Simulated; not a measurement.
# A BaO/NaCl heterostructure: alignment and tunnelling, part 3 of 5

Is the second crystal in BaO/NaCl a barrier for electrons, for holes, or both? The lead is BaO rock salt(001) and the layer set into it NaCl rock salt(001), on a common net of side 3.96 Å (+0.0 % and -1.6 % against typed lattice constants near PBE's). Layer spacings come from each crystal relaxed along the normal on that net, and the joins take the mean spacing. The first steps treat the bulk crystals alone. PBEsol has lattice constants of its own, so the true strain differs.

PBEsol DFT, plane waves, PAW files (the session's first sound run).

So far, slowest decay in the lead, at its filling level (Å⁻¹): step 6 (T(E) of the stack, stack BaO 7 / NaCl 1, barrier thickness …) 0.240.

### Step 7. T(E) of the stack, stack BaO 7 / NaCl 2, barrier thickness 5.56 Å

Level of this step: PBEsol DFT, plane waves, PAW files; ballistic transmission by layer matching, the first crystal as both leads.

System of this step: BaO (7) / NaCl (2). The cell holds 18 atoms: 7 O, 7 Ba, 2 Cl and 2 Na. Cell: a = 3.960 Å, b = 3.960 Å, c = 24.715 Å, α = 85.4°, β = 85.4°, γ = 90.0°. Regions: 0: BaO, 14 atoms (7 O and 7 Ba); 1: NaCl, 4 atoms (2 Cl and 2 Na). The structure's axis is c.

A thicker layer on the same net, with the same lead.

input.yaml

```yaml
crystal:
  lattice:
    - [3.96, 0.0, 0.0]
    - [0.0, 3.96, 0.0]
    - [1.98, 1.98, 24.5561825084]
  atoms:
    - { symbol: O, position: [0.0, 0.0, 0.0] }
    - { symbol: Ba, position: [0.5, 0.5, 0.0] }
    - { symbol: O, position: [0.4448722597, 0.4448722597, 0.1102554807] }
    - { symbol: Ba, position: [-0.0551277403, -0.0551277403, 0.1102554807] }
    - { symbol: O, position: [-0.1102554807, -0.1102554807, 0.2205109614] }
    - { symbol: Ba, position: [0.3897445193, 0.3897445193, 0.2205109614] }
    - { symbol: O, position: [0.334616779, 0.334616779, 0.3307664421] }
    - { symbol: Ba, position: [-0.165383221, -0.165383221, 0.3307664421] }
    - { symbol: O, position: [-0.2205109614, -0.2205109614, 0.4410219228] }
    - { symbol: Ba, position: [0.2794890386, 0.2794890386, 0.4410219228] }
    - { symbol: O, position: [0.2243612983, 0.2243612983, 0.5512774035] }
    - { symbol: Ba, position: [-0.2756387017, -0.2756387017, 0.5512774035] }
    - { symbol: O, position: [-0.3307664421, -0.3307664421, 0.6615328842] }
    - { symbol: Ba, position: [0.1692335579, 0.1692335579, 0.6615328842] }
    - { symbol: Cl, position: [0.1131432333, 0.1131432333, 0.7737135333] }
    - { symbol: Na, position: [-0.3868567667, -0.3868567667, 0.7737135333] }
    - { symbol: Cl, position: [-0.4439096754, -0.4439096754, 0.8878193509] }
    - { symbol: Na, position: [0.0560903246, 0.0560903246, 0.8878193509] }
kpoints:
  mp_grid: { grid: [6, 6, 1] }
scf:
  occupations: { method: fixed }
  max_iter: 120
hamiltonian:
  xc: pbesol
output:
  eigenvalues: true
  transmission:
    leads: [[6, 8]]
    kpoints: [[0.0, 0.0]]
    e_range: [-1.5, 3.7]
    de: 0.07
  write_potential: true
  write_density: true
  volumetric_format: npy
  elf: true
```

Launch:

```bash
$ dft run input.yaml --threads 8 --pin off --max-ram 20480MiB --backend cpu --events-out ev --progress --plain --runs-dir out
```

Numbers of over 12 decimals in the logs are rounded to 6 here.

The program printed:

```text
Warning: crystal.symmetry: narrowed to the stabiliser of the k-point mesh — unitary ops 16 → 4; excluded 12 operations that carry a point of the 6×6×1 mesh (shift [0, 0, 0]) off the mesh (the run samples exactly the mesh kpoints.mp_grid names, as under crystal.symmetry.detect: false, and its converged state has the mesh's symmetry, not the crystal's; ε∞, the Born charges and the force constants of a linear response (`dielectric:` by the response, `phonons.method: dfpt`) are averaged over those of the crystal's operations that the state keeps within a tolerance, where `mesh_tensors`, `unaveraged_element` or `gamma_mean_max_change_ev_ang2` stands beside them; [rest of the remark cut]
[...]
Crystal: 18 atoms, lattice volume = 385.080 Å³
Basis set: ecut = 420 eV, 7607 PW (Γ)
Bands: 90, of which v1, the nominal top of the filled ones, is band 72 counted from 1 (71 counted from 0)
Symmetry: 4 space group operations
k-points: 13 of 36
[...]
SCF iter   1: F=—  HF=-50062.348879 eV  |F-HF|=—  |Δ(HF+E_count)|=         —  Δρ=1.33e-2  dr2=7.09e-1  ethr=1.77e-3  ⟨swp⟩=5.6  Hψ=4647  notcnv=0  defer=192
[...]
SCF iter   9: F=-50062.208959 eV  HF=-50062.208959 eV  |F-HF|=7.92e-9  |Δ(HF+E_count)|=   9.11e-8  Δρ=2.75e-6  dr2=2.97e-8  ethr=6.94e-11  ⟨swp⟩=16.3  Hψ=7402  notcnv=0
SCF 1 converged in 9 iterations: F = -50062.208959 eV  dr2 = 2.97e-8
[...]
transmission: 4 of 37 steps passed
transmission: 20 of 37 steps passed
transmission: 36 of 37 steps passed
transmission: 37 of 37 steps passed
SCF converged after 9 iterations
Free energy (F): -50062.208959 eV
[...]
Internal energy: -50062.208959 eV  (E = F + TS)
E sigma→0 (E₀):  -50062.208959 eV
Fermi energy:    7.457166 eV
[...]
--- Band table (eV; the first three rows and the last of 13) ---
  k-point 0: bands = [... 68 lower, 7.2761, 7.2836, 7.2836, 7.4572, 9.4328, 9.6460, 9.9759, 9.9822, ... 14 higher]
  k-point 1: bands = [... 68 lower, 7.0001, 7.0085, 7.0181, 7.3981, 10.0692, 10.2654, 10.4860, 10.5819, ... 14 higher]
  k-point 2: bands = [... 68 lower, 6.5870, 6.8484, 6.9869, 7.2409, 11.3200, 11.5718, 11.6173, 11.7137, ... 14 higher]
  k-point 12: bands = [... 68 lower, 7.4436, 7.4437, 7.4562, 7.4563, 9.6464, 9.6657, 10.1149, 10.1927, ... 14 higher]
--- Transmission ---
  basis      : 137 plane waves across, 37 finite elements along
  points     : 1, as listed
[...]
channels       : 0.000000e0 a spin
[...]
slowest decay  : 0.2423 /Å at (0.0000, 0.0000)
  junction   : crystal 0 to crystal 0, 9.25 to 31.10 Å
    transmission   : 0.000000e0 a spin
[...]
```

Elapsed: 2.9 s, on 8 threads of AMD EPYC 9R45, shared host; peak memory 1.9 GiB.

This step gave:

```yaml
free_energy: -50062.2090 eV
fermi_energy: 7.457 eV
gap_on_the_k_mesh: 1.976 eV
potential_step_in_the_lower_lead: 1.7 meV
```

One spin. Table of transmission, mean over the listed wavevectors by energy, zero at the highest filled level on the SCF mesh:

| energy (eV) | transmission, mean over the listed wavevectors |
| --- | --- |
| -1.50 | 0 |
| -1.29 | 0.0190 |
| -1.15 | 0.0350 |
| -0.94 | 0.0519 |
| -0.80 | 0.0557 |
| -0.59 | 0.0461 |
| -0.45 | 0.0282 |
| -0.24 | 0.00117 |
| -0.10 | 9.1e-4 |
| -0.03 | 7.3e-4 |
| 0.11 | 2.7e-4 |
| 0.32 | 0 |
| 0.46 | 0 |
| 0.67 | 0 |
| 0.81 | 0 |
| 1.02 | 0 |
| 1.16 | 0 |
| 1.37 | 0 |
| 1.51 | 0 |
| 1.72 | 0 |
| 1.86 | 0 |
| 2.07 | 6.6e-5 |
| 2.28 | 2.5e-4 |
| 2.42 | 4.6e-4 |
| 2.63 | 9.4e-4 |
| 2.77 | 0.00142 |
| 2.98 | 0.00245 |
| 3.12 | 0.00342 |
| 3.33 | 0.00547 |
| 3.47 | 0.0576 |
| 3.61 | 0.0859 |
| 3.68 | 0.0816 |

Valence density in the ca plane at fractional y = 0.000, with atoms of O within 0.2 Å of it. It is the smooth field of the valence electrons, not physical close to the nuclei.

Ten steps, logarithmic in the rise over the least value, from '0' (0.0 e/Å³) to '9' (6.8 e/Å³), each cell a mean:
```
98534664565335786423466653112332101123221012
65323566664235776423566653223443211234321001
32111355553123554312456653113443211244431001
11000123321011222111244432112332111234321001
00000001100000111000122221001222100123221001
00000000000000111000011110012333210122221012
21000011110000111000011110012344211123321124
43211244421001111000011110012344311234432135
86423566653112332101123221012333211123332135
98534665664224664312345532111222100122221124
```
Columns run along c (16.0 Å, from fractional 0.00 to 0.65 of the cell), rows up along a (4.0 Å). Atoms in or near the plane, at fractional coordinates: O at (0.00, 0.00).

ELF in the ca plane at fractional y = 0.000, with atoms of O within 0.2 Å of it. It is the smooth field of the valence electrons, not physical close to the nuclei.

Values, 6 rows by 16 columns, each cell a mean:
```
0.63 0.29 0.49 0.13 0.30 0.25 0.05 0.29 0.28 0.30 0.81 0.60 0.11 0.39 0.15 0.72
0.61 0.32 0.63 0.20 0.59 0.61 0.09 0.19 0.10 0.06 0.27 0.16 0.03 0.03 0.05 0.37
0.20 0.09 0.18 0.07 0.25 0.29 0.05 0.13 0.08 0.04 0.09 0.03 0.05 0.06 0.02 0.04
0.11 0.18 0.52 0.15 0.22 0.27 0.12 0.56 0.38 0.27 0.71 0.36 0.02 0.03 0.03 0.11
0.10 0.21 0.69 0.24 0.47 0.63 0.29 0.85 0.73 0.47 0.85 0.71 0.13 0.35 0.12 0.59
0.27 0.08 0.20 0.08 0.18 0.32 0.20 0.81 0.72 0.48 0.83 0.76 0.27 0.52 0.22 0.73
```
Columns run along c (16.0 Å, from fractional 0.35 to 1.00 of the cell), rows up along a (4.0 Å).

Electrostatic potential energy in the ca plane at fractional y = 0.000, with atoms of O within 0.2 Å of it. With pseudopotentials it is smooth inside the atoms' cores, unlike the true potential.

Ten even steps from '0' (-27 eV) to '9' (12 eV), each cell a mean:
```
26899999999888889998766789986578998522689970
15899999999876678999988999999899998877899998
26899999999865578999999999999999999988999999
67899999999876678999999999999999999999999999
88999989999988889999999999999999999999999999
99998777889999999988777899999999999999999999
99988756789999999986323689987789998888899999
99998766789999999974100378851148988656899999
89998877889999999974100368730017987200589982
68899998999999999986322578850027987100489950
```
Columns run along c (16.0 Å, from fractional 0.35 to 1.00 of the cell; values clipped at the 3rd and 97th percentile), rows up along a (4.0 Å).

At the listed wavevectors the lead's channels close after +0.11 eV and open again at +1.93 eV (grid energies). At +2.13 eV, 0.2 eV over the upper of these grid energies, the mean transmission is 1.1e-4, and at -0.09 eV it is 8.9e-4. In the worse lead the potential repeats within 1.7 meV, which the program lets pass.

### Step 8. T(E) of the stack, stack BaO 7 / NaCl 3, barrier thickness 8.36 Å

System of this step: BaO (7) / NaCl (3). The cell holds 20 atoms: 7 O, 7 Ba, 3 Cl and 3 Na. Its edges and angles: a = 3.960 Å, b = 3.960 Å, c = 27.358 Å, α = 90.0°, β = 90.0°, γ = 90.0°. Regions: 0: BaO, 14 atoms (7 O and 7 Ba); 1: NaCl, 6 atoms (3 Cl and 3 Na). The structure's axis is c.

A thicker layer on the same net, with the same lead.

input.yaml

```yaml
crystal:
  lattice:
    - [3.96, 0.0, 0.0]
    - [0.0, 3.96, 0.0]
    - [0.0, 0.0, 27.3581857898]
  atoms:
    - { symbol: O, position: [0.0, 0.0, 0.0] }
    - { symbol: Ba, position: [0.5, 0.5, 0.0] }
    - { symbol: O, position: [0.5, 0.5, 0.0989632035] }
    - { symbol: Ba, position: [0.0, 0.0, 0.0989632035] }
    - { symbol: O, position: [0.0, 0.0, 0.1979264069] }
    - { symbol: Ba, position: [0.5, 0.5, 0.1979264069] }
    - { symbol: O, position: [0.5, 0.5, 0.2968896104] }
    - { symbol: Ba, position: [0.0, 0.0, 0.2968896104] }
    - { symbol: O, position: [0.0, 0.0, 0.3958528138] }
    - { symbol: Ba, position: [0.5, 0.5, 0.3958528138] }
    - { symbol: O, position: [0.5, 0.5, 0.4948160173] }
    - { symbol: Ba, position: [0.0, 0.0, 0.4948160173] }
    - { symbol: O, position: [0.0, 0.0, 0.5937792207] }
    - { symbol: Ba, position: [0.5, 0.5, 0.5937792207] }
    - { symbol: Cl, position: [0.5, 0.5, 0.6944704184] }
    - { symbol: Na, position: [0.0, 0.0, 0.6944704184] }
    - { symbol: Cl, position: [0.0, 0.0, 0.7968896104] }
    - { symbol: Na, position: [0.5, 0.5, 0.7968896104] }
    - { symbol: Cl, position: [0.5, 0.5, 0.8993088023] }
    - { symbol: Na, position: [0.0, 0.0, 0.8993088023] }
kpoints:
  mp_grid: { grid: [6, 6, 1] }
scf:
  occupations: { method: fixed }
  max_iter: 120
hamiltonian:
  xc: pbesol
output:
  eigenvalues: true
  transmission:
    leads: [[6, 8]]
    kpoints: [[0.0, 0.0]]
    e_range: [-1.5, 3.7]
    de: 0.07
  write_potential: true
  write_density: true
  volumetric_format: npy
```

The program printed:

```text
[...]
Crystal: 20 atoms, lattice volume = 429.020 Å³
Basis set: ecut = 420 eV, 8427 PW (Γ)
Bands: 100, of which v1, the nominal top of the filled ones, is band 80 counted from 1 (79 counted from 0)
Symmetry: 16 space group operations
[...]
k-points: 10 of 36
[...]
k-point 9: bands = [... 76 lower, 7.1351, 7.1351, 7.1476, 7.1476, 9.3455, 9.3455, 9.8562, 9.8562, ... 16 higher]
--- Transmission ---
  basis      : 137 plane waves across, 41 finite elements along
  points     : 1, as listed
[...]
channels       : 0.000000e0 a spin
[...]
slowest decay  : 0.2424 /Å at (0.0000, 0.0000)
  junction   : crystal 0 to crystal 0, 9.25 to 33.90 Å
    transmission   : 0.000000e0 a spin
[...]
[key lines of the parts left out:]
SCF converged after 10 iterations
Free energy (F): -52602.496261 eV
Fermi energy:    7.151695 eV
```

Run time: 2.9 s. Hardware: 8 threads; peak memory 2.2 GiB.

One spin. Table of transmission, mean over the listed wavevectors by energy, zero at the highest filled level on the SCF mesh:

| energy (eV) | transmission, mean over the listed wavevectors |
| --- | --- |
| -1.50 | 0 |
| -1.36 | 0.00128 |
| -1.22 | 0.00333 |
| -1.08 | 0.00510 |
| -0.94 | 0.00635 |
| -0.80 | 0.00682 |
| -0.66 | 0.00630 |
| -0.52 | 0.00463 |
| -0.38 | 0.00174 |
| -0.24 | 1.9e-5 |
| -0.10 | 1.5e-5 |
| -0.03 | 1.2e-5 |
| 0.04 | 8.9e-6 |
| 0.18 | 0 |
| 0.32 | 0 |
| 0.46 | 0 |
| 0.60 | 0 |
| 0.74 | 0 |
| 0.88 | 0 |
| 1.02 | 0 |
| 1.16 | 0 |
| 1.30 | 0 |
| 1.44 | 0 |
| 1.58 | 0 |
| 1.72 | 0 |
| 1.86 | 0 |
| 2.00 | 2.8e-7 |
| 2.14 | 1.1e-6 |
| 2.28 | 2.8e-6 |
| 2.42 | 5.8e-6 |
| 2.56 | 1.1e-5 |
| 2.70 | 2.0e-5 |
| 2.84 | 3.3e-5 |
| 2.98 | 5.6e-5 |
| 3.12 | 9.2e-5 |
| 3.26 | 1.5e-4 |
| 3.40 | 2.5e-4 |
| 3.54 | 0.168 |
| 3.68 | 0.704 |

At the listed wavevectors the lead's channels close after +0.11 eV and open again at +1.93 eV (grid energies). At +2.13 eV, 0.2 eV over the upper of these grid energies, the mean transmission is 1.0e-6, and at -0.09 eV it is 1.4e-5. In the worse lead the potential repeats within 1.7 meV, which the program lets pass.

### Step 9. Transmission through the layer, stack BaO 7 / NaCl 4, barrier thickness 11.16 Å

System of this step: BaO (7) / NaCl (4). The cell holds 22 atoms: 7 O, 7 Ba, 4 Cl and 4 Na. Its edges and angles: a = 3.960 Å, b = 3.960 Å, c = 30.290 Å, α = 86.3°, β = 86.3°, γ = 90.0°. Regions: 0: BaO, 14 atoms (7 O and 7 Ba); 1: NaCl, 8 atoms (4 Cl and 4 Na). The structure's axis is c.

A thicker layer on the same net, with the same lead.

input.yaml

```yaml
crystal:
  lattice:
    - [3.96, 0.0, 0.0]
    - [0.0, 3.96, 0.0]
    - [1.98, 1.98, 30.160189071]
  atoms:
    - { symbol: O, position: [0.0, 0.0, 0.0] }
    - { symbol: Ba, position: [0.5, 0.5, 0.0] }
    - { symbol: O, position: [0.4551154388, 0.4551154388, 0.0897691225] }
    - { symbol: Ba, position: [-0.0448845612, -0.0448845612, 0.0897691225] }
    - { symbol: O, position: [-0.0897691225, -0.0897691225, 0.1795382449] }
    - { symbol: Ba, position: [0.4102308775, 0.4102308775, 0.1795382449] }
    - { symbol: O, position: [0.3653463163, 0.3653463163, 0.2693073674] }
    - { symbol: Ba, position: [-0.1346536837, -0.1346536837, 0.2693073674] }
    - { symbol: O, position: [-0.1795382449, -0.1795382449, 0.3590764899] }
    - { symbol: Ba, position: [0.3204617551, 0.3204617551, 0.3590764899] }
    - { symbol: O, position: [0.2755771938, 0.2755771938, 0.4488456124] }
    - { symbol: Ba, position: [-0.2244228062, -0.2244228062, 0.4488456124] }
    - { symbol: O, position: [-0.2693073674, -0.2693073674, 0.5386147348] }
    - { symbol: Ba, position: [0.2306926326, 0.2306926326, 0.5386147348] }
    - { symbol: Cl, position: [0.185024343, 0.185024343, 0.6299513139] }
    - { symbol: Na, position: [-0.314975657, -0.314975657, 0.6299513139] }
    - { symbol: Cl, position: [-0.3614276748, -0.3614276748, 0.7228553496] }
    - { symbol: Na, position: [0.1385723252, 0.1385723252, 0.7228553496] }
    - { symbol: Cl, position: [0.0921203074, 0.0921203074, 0.8157593853] }
    - { symbol: Na, position: [-0.4078796926, -0.4078796926, 0.8157593853] }
    - { symbol: Cl, position: [-0.4543317105, -0.4543317105, 0.9086634209] }
    - { symbol: Na, position: [0.0456682895, 0.0456682895, 0.9086634209] }
kpoints:
  mp_grid: { grid: [6, 6, 1] }
scf:
  occupations: { method: fixed }
  max_iter: 120
hamiltonian:
  xc: pbesol
output:
  eigenvalues: true
  transmission:
    leads: [[6, 8]]
    kpoints: [[0.0, 0.0]]
    e_range: [-1.5, 3.7]
    de: 0.07
  write_potential: true
  write_density: true
  volumetric_format: npy
```

The program printed:

```text
[...]
Crystal: 22 atoms, lattice volume = 472.960 Å³
Basis set: ecut = 420 eV, 9297 PW (Γ)
Bands: 110, of which v1, the nominal top of the filled ones, is band 88 counted from 1 (87 counted from 0)
Symmetry: 4 space group operations
k-points: 13 of 36
[...]
k-point 12: bands = [... 84 lower, 6.8836, 6.8836, 6.8962, 6.8962, 9.0957, 9.0967, 9.5917, 9.5972, ... 18 higher]
--- Transmission ---
  basis      : 137 plane waves across, 45 finite elements along
  points     : 1, as listed
[...]
channels       : 0.000000e0 a spin
[...]
slowest decay  : 0.2424 /Å at (0.0000, 0.0000)
  junction   : crystal 0 to crystal 0, 9.25 to 36.71 Å
    transmission   : 0.000000e0 a spin
[...]
[key lines of the parts left out:]
SCF converged after 10 iterations
Free energy (F): -55142.782936 eV
Fermi energy:    6.899579 eV
```

It took 3.8 s on 8 threads; peak memory 2.6 GiB; 27 s of CPU time.

One spin. The transmission, mean over the listed wavevectors by energy, zero at the highest filled level on the SCF mesh:

| energy (eV) | transmission, mean over the listed wavevectors |
| --- | --- |
| -1.50 | 0 |
| -1.29 | 2.8e-4 |
| -1.15 | 5.1e-4 |
| -0.94 | 7.6e-4 |
| -0.80 | 8.2e-4 |
| -0.59 | 6.8e-4 |
| -0.45 | 4.1e-4 |
| -0.24 | 2.4e-7 |
| -0.10 | 2.3e-7 |
| -0.03 | 1.8e-7 |
| 0.11 | 6.4e-8 |
| 0.32 | 0 |
| 0.46 | 0 |
| 0.67 | 0 |
| 0.81 | 0 |
| 1.02 | 0 |
| 1.16 | 0 |
| 1.37 | 0 |
| 1.51 | 0 |
| 1.72 | 0 |
| 1.86 | 0 |
| 2.07 | 5.4e-9 |
| 2.28 | 3.0e-8 |
| 2.42 | 7.2e-8 |
| 2.63 | 2.3e-7 |
| 2.77 | 4.6e-7 |
| 2.98 | 1.3e-6 |
| 3.12 | 2.4e-6 |
| 3.33 | 6.7e-6 |
| 3.47 | 0.316 |
| 3.68 | 0.136 |

At the listed wavevectors the lead's channels close after +0.11 eV and open again at +1.93 eV (grid energies). At +2.13 eV, 0.2 eV over the upper of these grid energies, the mean transmission is 9.7e-9, and at -0.09 eV it is 2.2e-7. In the worse lead the potential repeats within 2 meV, which the program lets pass.

(Continued in part 4 of 5.)

[Logs are printed without paths, hosts, clocks, repeated set-up lines and the standing remarks that a program may print on its own settings, such as how far it seeks lower states.]

[Hosts, paths, dates, database ids (printed as entryN), source tags and the programs' standing remarks are cut or masked in the printed files.]
